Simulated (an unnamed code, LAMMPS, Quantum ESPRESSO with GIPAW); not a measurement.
# From 29Si NMR to local structure in Si2B4Li6O13

The model is a borosilicate glass of 25 atoms, Si2B4Li6O13, relaxed by DFT. Its 29Si parameters were calculated by GIPAW (PBE, shifts against TMS).

Simulated spectrum: 29Si MAS at 15 kHz, 23.5 T (198.9 MHz), lines broadened by 6 ppm; rigid lattice, with dipolar and J couplings left out.

δ (ppm), intensity and a bar:
```
     19.1       0.00 
     13.0       0.00 
      7.0       0.00 
      0.9       0.00 
     -5.1       0.00 
    -11.1       0.02 #
    -17.2       0.00 
    -23.2       0.00 
    -29.3       0.00 
    -35.3       0.00 
    -41.3       0.00 
    -47.4       0.00 
    -53.4       0.00 
    -59.5       0.00 
    -65.5       0.00 
    -71.5       0.01 
    -77.6       0.03 #
    -83.6       0.53 ################
    -86.6       0.95 #############################
    -89.6       0.45 ##############
    -95.7       0.71 #####################
    -97.7       1.00 ##############################
   -101.7       0.32 ##########
   -107.8       0.02 #
   -113.8       0.01 
   -119.8       0.00 
   -125.9       0.00 
   -131.9       0.00 
   -138.0       0.00 
   -144.0       0.00 
   -150.0       0.00 
   -156.1       0.00 
   -162.1       0.02 #
   -168.2       0.00 
   -174.2       0.00 
   -180.2       0.00 
   -186.3       0.00 
   -191.8       0.00
```

Well-separated maxima, weaker and overlapping ones left out (ppm: height): -86.6: 0.95, -97.7: 1.00. Spinning sidebands lie 75 ppm apart.

```
line  δ_iso (ppm)  span on the shift scale (ppm)
   1        -86.4                           68.1
   2        -97.8                           26.9
```

**Question.** What surrounds the Si atoms behind each line?

In the model: Q3: line 1; Q4: line 2. The classes stand apart in shift.

| atom | surroundings | further | mean bond (Å) | bridge angle (°) | δ_iso (ppm) |
| --- | --- | --- | --- | --- | --- |
| Si1 | Q3 | next 2 B, 1 Si | 1.653 | 133 | -86.4 |
| Si2 | Q4 | next 3 B, 1 Si | 1.638 | 133 | -97.8 |

The mean 29Si shift falls with the number of bridging anions, by 11 ppm per bridge from Q3 to Q4, the order on which Qn assignments rest, though with so few atoms angles weigh in as well. A cell this small, quenched at 20 K/ps, samples local units but gives no reliable shares of them. The k mesh (2×2×2, shifted) is coarse and was not converged for this cell. The reference line of 29Si has a scatter of 1.4 ppm.

Measured cost of this study's runs, whether or not they are used above (PBE, Li6Si2B4O13, 25 atoms, k-mesh 2×2×2, cutoff 50 Ry), all on 4 MPI ranks of Arm Neoverse V1, shared host:

| program | run | wall time |
| --- | --- | --- |
| Quantum ESPRESSO's pw.x | SCF | 93 s |
| Quantum ESPRESSO's gipaw.x | NMR shieldings | 16 min |

Each time is that of one step. Some steps read the files of earlier runs, which need not all be listed here.

[Logs are printed without paths, hosts, clocks, repeated set-up lines and the standing remarks that a program may print on its own settings, such as how far it seeks lower states.]

[Hosts, paths, dates, database ids (printed as entryN), source tags and the programs' standing remarks are cut or masked in the printed files.]

[Where a shifted k mesh is named, it is that of the shielding runs; field gradients and relaxations by the unnamed code can have run on the unshifted mesh.]

[This study's Quantum ESPRESSO runs used a patched development version (8.0dev).]
